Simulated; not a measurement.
# Stack of 1T-CaBr2 under honeycomb CdS, unshifted in a perpendicular field, part 4 of 4

Wanted: the out-of-plane response of the stack of 1T-CaBr2 under honeycomb CdS, unshifted. A positive field points along +c.

Plane-wave DFT, PBE-D3(BJ), built-in PAW (the session's first sound run).

So far, equivalent conductor thickness p/(ε₀AE) (Å): step 8 (response, atoms held, PBE D3(BJ)) 6.92; step 11 (ions relaxed, PBE D3(BJ)) 10.3; step 14 (LDA) 6.97; step 17 (PBE) 6.92.

## (18) Same geometry, cutoff 500 eV, functional r2SCAN

This step: plane-wave DFT, r2SCAN, built-in PAW.

The geometry is kept and the functional is r2SCAN; other changes against the main runs: SCF threshold 1.0e-10 → 1.0e-09 eV, cutoff 420 → 500, k-mesh 12×12×1 → 6×6×1 and no dispersion term, which doesn't act on the electrons.

File input.yaml:

```yaml
crystal:
  lattice:
    - [4.2312359836, 0.0, 0.0]
    - [-2.1156179918, 3.6643578512, 0.0]
    - [0.0, 0.0, 24.5300488233]
  atoms:
    - { symbol: Br, position: [0.6666666667, 0.3333333333, 0.3668969461] }
    - { symbol: Ca, position: [0.0, 0.0, 0.4309357954] }
    - { symbol: Br, position: [0.3333333333, 0.6666666667, 0.4942588404] }
    - { symbol: S, position: [0.6666666667, 0.3333333333, 0.6331030539] }
    - { symbol: Cd, position: [0.3333333333, 0.6666666667, 0.6321686526] }
kpoints:
  mp_grid: { grid: [6, 6, 1] }
hamiltonian:
  xc: r2scan
scf:
  occupations: { method: fermi_dirac, width: 0.05 }
  convergence: { dr2_threshold: 1.0e-09 }
efield:
  axis: 3
  dipole_correction: true
  ramp_position: 0.964
  ramp_width: 0.0808
  amplitude: 0.1
output:
  write_potential: true
  write_density: true
  volumetric_format: npy
```

Command:

```
$ dft run input.yaml --threads 4 --pin off --max-ram 6144MiB --backend cpu --events-out ev --progress --plain --runs-dir out
```

Numbers of over 12 decimals in the logs are rounded to 6 here.

Log:

```text
[...]
Crystal: 5 atoms, lattice volume = 380.333 Å³
Basis set: ecut = 500 eV, 9695 PW (Γ), exchange–correlation on 128×128×720 points (64 copies of the dense FFT grid, shifted against one another)
Bands: 30, of which v1, the nominal top of the filled ones, is band 25 counted from 1 (24 counted from 0)
Symmetry: 6 space group operations
[...]
k-point 0: bands = [... 21 lower, -4.2708, -2.7006, -1.5457, -1.5457, 0.6572, 1.9582, 2.1006, 2.1006, ... 1 higher]
  k-point 1: bands = [... 21 lower, -4.4067, -2.7916, -2.5040, -1.9389, 1.6861, 1.8687, 2.3817, 2.5050, ... 1 higher]
  k-point 2: bands = [... 21 lower, -4.6750, -4.1922, -2.6265, -2.1047, 1.4420, 2.6033, 2.8210, 2.9281, ... 1 higher]
  k-point 6: bands = [... 21 lower, -4.7961, -4.4989, -4.0886, -1.7431, 2.3962, 2.4896, 2.5684, 3.6113, ... 1 higher]
[key lines of the parts left out:]
SCF converged after 9 iterations
Free energy (F): -16589.312508 eV
Fermi energy:    -0.426133 eV
Dipole field:    D = 0.006187 V/Å  (p = 0.013003 e·Å, saw-weighted, corrected)
```

Wall time 7.7 s (4 threads of Arm Neoverse V1, shared host); peak memory 1.3 GiB; 29 s of CPU time.

The dipole is 0.0130 e·Å.

## (19) Same geometry, cutoff 500 eV, functional r2SCAN (run 2)

The same run in the opposite field.

input.yaml, as its differences from that of step 18:

```diff
@@ -23,3 +23,3 @@
   ramp_width: 0.0808
-  amplitude: 0.1
+  amplitude: -0.1
 output:
```

Log:

```text
[...]
Crystal: 5 atoms, lattice volume = 380.333 Å³
Basis set: ecut = 500 eV, 9695 PW (Γ), exchange–correlation on 128×128×720 points (64 copies of the dense FFT grid, shifted against one another)
Bands: 30, of which v1, the nominal top of the filled ones, is band 25 counted from 1 (24 counted from 0)
Symmetry: 6 space group operations
[...]
k-point 0: bands = [... 21 lower, -4.1567, -2.8935, -1.7531, -1.7531, 0.4567, 2.0794, 2.2065, 2.2065, ... 1 higher]
  k-point 1: bands = [... 21 lower, -4.2921, -3.0008, -2.6948, -2.1462, 1.5148, 1.9467, 2.4875, 2.6077, ... 1 higher]
  k-point 2: bands = [... 21 lower, -4.5523, -4.2319, -2.8335, -2.3103, 1.5391, 2.4241, 2.8992, 3.0338, ... 1 higher]
  k-point 6: bands = [... 21 lower, -4.6304, -4.5431, -4.2896, -1.9522, 2.5004, 2.5739, 2.6724, 3.5905, ... 1 higher]
[key lines of the parts left out:]
SCF converged after 9 iterations
Free energy (F): -16589.321497 eV
Fermi energy:    -0.630128 eV
Dipole field:    D = -0.048963 V/Å  (p = -0.102912 e·Å, saw-weighted, corrected)
```

Wall time 7.6 s (4 threads); peak memory 1.3 GiB.

The dipole is -0.103 e·Å.

## (20) Response at this level

This step: plane-wave DFT, r2SCAN, built-in PAW; response to a field along the normal, atoms held.

The induced dipole is that of a conductor 6.76 Å thick.

## (21) Same geometry, cutoff 420 eV, functional HSE06

This step: plane-wave DFT, HSE06, built-in PAW.

The geometry is kept and the functional is HSE06; other changes against the main runs: SCF threshold 1.0e-10 → 1.0e-09 eV, k-mesh 12×12×1 → 6×6×1 and no dispersion term, which doesn't act on the electrons.

input.yaml, as its differences from that of step 19:

```diff
@@ -14,3 +14,3 @@
 hamiltonian:
-  xc: r2scan
+  xc: hse06
 scf:
@@ -23,3 +23,3 @@
   ramp_width: 0.0808
-  amplitude: -0.1
+  amplitude: 0.1
 output:
```

Log:

```text
[...]
Crystal: 5 atoms, lattice volume = 380.333 Å³
Basis set: ecut = 420 eV, 7395 PW (Γ)
Bands: 30, of which v1, the nominal top of the filled ones, is band 25 counted from 1 (24 counted from 0)
Symmetry: 6 space group operations
[...]
k-points: 7 of 36 (time reversal used)
[...]
k-point 0: bands = [... 21 lower, -4.7242, -3.1718, -1.9148, -1.9148, 0.8656, 2.0215]
  k-point 1: bands = [... 21 lower, -4.8678, -3.2039, -2.9652, -2.3183, 1.9289, 2.2559]
  k-point 2: bands = [... 21 lower, -5.1520, -4.6714, -3.0253, -2.5604, 1.8253, 2.8930]
  k-point 6: bands = [... 21 lower, -5.2823, -4.9860, -4.5336, -2.1903, 2.9180, 2.9554]
  guard bands above this table: 3 of the run's 30 bands. The solve was not asked for them (output.publish_guard_bands: true or output.eigenvalues: true publishes all)
[key lines of the parts left out:]
Free energy (F): -16555.909482 eV
Fermi energy:    -0.507078 eV
Dipole field:    D = 0.007287 V/Å  (p = 0.015316 e·Å, saw-weighted, corrected)
```

Run time: 63 s. Hardware: 4 threads; peak memory 5.3 GiB; 3.9 min of CPU time.

The dipole is 0.0153 e·Å.

## (22) Same geometry, cutoff 420 eV, functional HSE06 (run 2)

The same run in the opposite field.

input.yaml, as its differences from that of step 21:

```diff
@@ -23,3 +23,3 @@
   ramp_width: 0.0808
-  amplitude: 0.1
+  amplitude: -0.1
 output:
```

Log:

```text
[...]
Crystal: 5 atoms, lattice volume = 380.333 Å³
Basis set: ecut = 420 eV, 7395 PW (Γ)
Bands: 30, of which v1, the nominal top of the filled ones, is band 25 counted from 1 (24 counted from 0)
Symmetry: 6 space group operations
[...]
k-points: 7 of 36 (time reversal used)
[...]
--- Band table (eV; the first three rows and the last of 7) ---
  k-point 0: bands = [... 21 lower, -4.6064, -3.3651, -2.1261, -2.1261, 0.6647, 2.1765]
  k-point 1: bands = [... 21 lower, -4.7487, -3.4191, -3.1553, -2.5295, 1.7382, 2.3614]
  k-point 2: bands = [... 21 lower, -5.0258, -4.6992, -3.2361, -2.7690, 1.9240, 2.7047]
  k-point 6: bands = [... 21 lower, -5.1130, -5.0237, -4.7387, -2.4029, 3.0196, 3.0270]
[...]
[key lines of the parts left out:]
Free energy (F): -16555.917895 eV
Fermi energy:    -0.713179 eV
Dipole field:    D = -0.047324 V/Å  (p = -0.099469 e·Å, saw-weighted, corrected)
```

Elapsed: 63 s, on 4 threads; peak memory 5.3 GiB.

The dipole is -0.0995 e·Å.

## (23) Comparing the runs

Times are for 4 threads of Arm Neoverse V1, shared host. The series side by side:

```tsv
no.	functional	field	dipole along the normal (e·Å)	time	memory (GiB)
1	lda	0.1 V/Å	0.01737	3.1 s	0.62
2	lda	-0.1 V/Å	-0.1022	3 s	0.62
3	pbe	0.1 V/Å	0.01739	3.2 s	0.64
4	pbe	-0.1 V/Å	-0.1011	3.2 s	0.65
5	r2scan	0.1 V/Å	0.01300	7.7 s	1.3
6	r2scan	-0.1 V/Å	-0.1029	7.6 s	1.3
7	hse06	0.1 V/Å	0.01532	63 s	5.3
8	hse06	-0.1 V/Å	-0.09947	63 s	5.3
```

## (24) Response at this level

This step: plane-wave DFT, HSE06, built-in PAW; response to a field along the normal, atoms held.

The induced dipole is that of a conductor 6.70 Å thick.

## (25) The same run with other settings

This step: plane-wave DFT, PBE-D3(BJ), built-in PAW.

A run with a changed input: it repeats the earlier run at 0.1 V/Å with kpoints.mp_grid.grid from [12, 12, 1] to [6, 6, 1] and scf.algorithm to density_mixing.

input.yaml, as its differences from that of step 22:

```diff
@@ -13,7 +13,12 @@
   mp_grid: { grid: [6, 6, 1] }
+  band_path:
+    path: [[0, 0, 0], [0.5, 0, 0], [0.33333333, 0.33333333, 0], [0, 0, 0]]
+    npoints: 16
 hamiltonian:
-  xc: hse06
+  xc: pbe
+  dispersion: d3bj
 scf:
   occupations: { method: fermi_dirac, width: 0.05 }
-  convergence: { dr2_threshold: 1.0e-09 }
+  convergence: { dr2_threshold: 1.0e-10 }
+  algorithm: density_mixing
 efield:
@@ -23,3 +28,3 @@
   ramp_width: 0.0808
-  amplitude: -0.1
+  amplitude: 0.1
 output:
```

Log:

```text
[...]
Crystal: 5 atoms, lattice volume = 380.333 Å³
Basis set: ecut = 420 eV, 7395 PW (Γ)
Bands: 30, of which v1, the nominal top of the filled ones, is band 25 counted from 1 (24 counted from 0)
Symmetry: 6 space group operations
[...]
k-points: 7 of 36 (time reversal used)
[...]
SCF iter   1: F=—  HF=-16548.599188 eV  |F-HF|=—  |Δ(HF+E_count)|=         —  Δρ=1.95e-2  dr2=3.07e0  ethr=3.10e-3  p=0.075 e·Å  D=3.55e-2 V/Å  ΔV_dip=-0.87 eV  dr2_dipole=5.39e-3  V_vac-E_F(+/−)=6.22/4.91 eV  ⟨swp⟩=14.7  Hψ=1440  notcnv=0
[...]
SCF iter  12: F=-16547.726696 eV  HF=-16547.726696 eV  |F-HF|=7.28e-12  |Δ(HF+E_count)|=  1.31e-10  Δρ=6.35e-8  dr2=2.45e-11  ethr=1.00e-12  p=0.017 e·Å  D=8.28e-3 V/Å  ΔV_dip=-0.20 eV  dr2_dipole=8.16e-15  V_vac-E_F(+/−)=5.52/3.54 eV  ⟨swp⟩=10.7  Hψ=659  notcnv=0
SCF 1 converged in 12 iterations: F = -16547.726696 eV  dr2 = 2.45e-11
[...]
SCF converged after 12 iterations
Free energy (F): -16547.726696 eV
[...]
Internal energy: -16547.726696 eV  (E = F + TS)
E sigma→0 (E₀):  -16547.726696 eV
Fermi energy:    -0.495478 eV
Dipole field:    D = 0.008275 V/Å  (p = 0.017394 e·Å, saw-weighted, corrected)
Work function:   not extracted (applied field tilts the vacuum); planar V_es + V_field profile in the machine report
[...]
--- Band table (eV; the first three rows and the last of 7) ---
  k-point 0: bands = [... 21 lower, -3.8482, -2.4665, -1.3823, -1.3823, 0.3519, 1.6452, 1.9170, 1.9170, ... 1 higher]
  k-point 1: bands = [... 21 lower, -3.9858, -2.6512, -2.2751, -1.7664, 1.4312, 1.6676, 2.1897, 2.2836, ... 1 higher]
  k-point 2: bands = [... 21 lower, -4.2517, -3.8892, -2.4338, -1.8826, 1.2885, 2.3237, 2.6070, 2.7154, ... 1 higher]
  k-point 6: bands = [... 21 lower, -4.3756, -4.1710, -3.8489, -1.5219, 2.2068, 2.2929, 2.3755, 3.3203, ... 1 higher]
```

Run time: 8.5 s. Hardware: 4 threads; peak memory 0.73 GiB; 33 s of CPU time.

```tsv
quantity	this run	earlier run	difference
dipole along the normal (e·Å)	0.01739	0.01753	-1.4e-4
gap along the path (eV)	1.734	1.737	-0.0024
smallest direct gap along the path (eV)	1.734	1.737	-0.0024
```

What moves beyond 0.01 in its unit (for the dipole 0.5 % and 5e-5 e·Å): dipole along the normal (-0.000135 e·Å).

The change shows in the results, which are not taken further.

## (26) Varying the input: scf.lower_state_search = "standard"

Another changed input: it repeats the earlier run at 0.1 V/Å with scf.lower_state_search to standard.

input.yaml, as its differences from that of step 25:

```diff
@@ -12,3 +12,3 @@
 kpoints:
-  mp_grid: { grid: [6, 6, 1] }
+  mp_grid: { grid: [12, 12, 1] }
   band_path:
@@ -22,3 +22,3 @@
   convergence: { dr2_threshold: 1.0e-10 }
-  algorithm: density_mixing
+  lower_state_search: standard
 efield:
```

Log:

```text
[...]
Crystal: 5 atoms, lattice volume = 380.333 Å³
Basis set: ecut = 420 eV, 7395 PW (Γ)
Bands: 30, of which v1, the nominal top of the filled ones, is band 25 counted from 1 (24 counted from 0)
Symmetry: 6 space group operations
[...]
k-points: 19 of 144 (time reversal used)
[...]
SCF iter   1: F=—  HF=-16548.599273 eV  |F-HF|=—  |Δ(HF+E_count)|=         —  Δρ=1.95e-2  dr2=3.07e0  ethr=3.10e-3  p=0.075 e·Å  D=3.55e-2 V/Å  ΔV_dip=-0.87 eV  dr2_dipole=5.56e-3  V_vac-E_F(+/−)=6.22/4.90 eV  ⟨swp⟩=13.2  Hψ=3858  notcnv=0
[...]
SCF iter  12: F=-16547.729819 eV  HF=-16547.729819 eV  |F-HF|=4.37e-11  |Δ(HF+E_count)|=  1.16e-10  Δρ=6.51e-8  dr2=2.63e-11  ethr=1.00e-12  p=0.018 e·Å  D=8.34e-3 V/Å  ΔV_dip=-0.20 eV  dr2_dipole=3.41e-15  V_vac-E_F(+/−)=5.51/3.53 eV  ⟨swp⟩=11.7  Hψ=1859  notcnv=0
SCF 1 converged in 12 iterations: F = -16547.729819 eV  dr2 = 2.63e-11
[...]
SCF converged after 12 iterations
Free energy (F): -16547.729819 eV
[...]
Internal energy: -16547.729819 eV  (E = F + TS)
E sigma→0 (E₀):  -16547.729819 eV
Fermi energy:    -0.487573 eV
Dipole field:    D = 0.008340 V/Å  (p = 0.017529 e·Å, saw-weighted, corrected)
Work function:   not extracted (applied field tilts the vacuum); planar V_es + V_field profile in the machine report
[...]
--- Band table (eV; the first three rows and the last of 19) ---
  k-point 0: bands = [... 21 lower, -3.8476, -2.4699, -1.3872, -1.3872, 0.3494, 1.6458, 1.9177, 1.9177, ... 1 higher]
  k-point 1: bands = [... 21 lower, -3.8852, -2.4248, -1.8291, -1.4947, 0.7585, 1.7675, 1.9093, 1.9917, ... 1 higher]
  k-point 2: bands = [... 21 lower, -3.9852, -2.6552, -2.2786, -1.7712, 1.4286, 1.6680, 2.1904, 2.2843, ... 1 higher]
  k-point 18: bands = [... 21 lower, -4.3748, -4.1717, -3.8533, -1.5261, 2.2075, 2.2934, 2.3762, 3.3205, ... 1 higher]
```

It took 14 s on 4 threads; peak memory 0.74 GiB; 54 s of CPU time.

This step gave:

```yaml
dipole_along_the_normal: 0.01753 e·Å
gap_along_the_path: 1.737 eV
smallest_direct_gap_along_the_path: 1.737 eV
gap_the_smaller_of_path_and_mesh: 1.737 eV
```

Electronic bands along the path, in eV, zero at the Fermi level of the run, which the smearing sets inside the gap:

```tsv
point	band 22	band 23	band 24	band 25	band 26	band 27	band 28	band 29
Γ	-3.36	-1.98	-0.90	-0.90	0.84	2.13	2.41	2.41
halfway	-3.59	-2.93	-1.63	-1.61	1.94	2.51	2.94	2.96
M	-3.88	-3.76	-2.25	-1.16	1.62	2.94	3.32	3.47
halfway	-3.88	-3.73	-2.82	-1.10	2.02	3.11	3.15	3.76
K	-3.89	-3.68	-3.37	-1.04	2.70	2.78	2.86	3.81
halfway	-3.64	-3.12	-2.02	-1.51	2.25	2.46	3.00	3.28
Γ	-3.36	-1.98	-0.90	-0.90	0.84	2.13	2.41	2.41
```

```tsv
quantity	this run	earlier run	difference
dipole along the normal (e·Å)	0.01753	0.01753	0
gap along the path (eV)	1.737	1.737	0
smallest direct gap along the path (eV)	1.737	1.737	0
```

Nothing in the table moves by 0.01 in its unit (for the dipole 0.5 % and 5e-5 e·Å).

## (27) What came out

```yaml
gap_without_field: 1.74 eV
ionisation_energy_upper_face: 5.80 eV
electron_affinity_upper_face: 4.06 eV
step_between_the_vacuum_levels: 0.487 eV
equivalent_conductor_thickness_atoms_held: 6.92 Å
equivalent_conductor_thickness_atoms_relaxed: 10.3 Å
equivalent_conductor_thickness_lda: 6.97 Å
equivalent_conductor_thickness_pbe: 6.92 Å
equivalent_conductor_thickness_r2scan: 6.76 Å
equivalent_conductor_thickness_hse06: 6.70 Å
```

What this shows: The induced dipole equals that of a perfect conductor 6.92 Å thick, while the outer atoms lie 6.53 Å apart; an out-of-plane ε follows only once a thickness t is chosen, by 1 − 1/ε = 6.92 Å / t. The two faces differ: the vacuum level above lies 0.49 eV higher than the one below. The gap goes from 1.74 eV to 1.69 eV at 0.5 V/Å. Letting the atoms follow the field adds 3.40 Å to the equivalent conductor thickness: the ionic part of the response. Across the functionals the thickness runs from 6.70 to 6.97 Å; those runs use a coarser k-mesh, so they are to be compared with each other. Semilocal functionals give gaps that are too small, and excitons are not included. Spin-orbit coupling is left out, which matters for the bands of elements this heavy.

[Logs are printed without paths, hosts, clocks, repeated set-up lines and the standing remarks that a program may print on its own settings, such as how far it seeks lower states.]

[Hosts, paths, dates, database ids (printed as entryN), source tags and the programs' standing remarks are cut or masked in the printed files.]

[Maps of the electrostatic potential energy from the program leave out the sawtooth potential of an applied field or a dipole correction, so their vacuum need not be flat; planar profiles and work functions include it.]
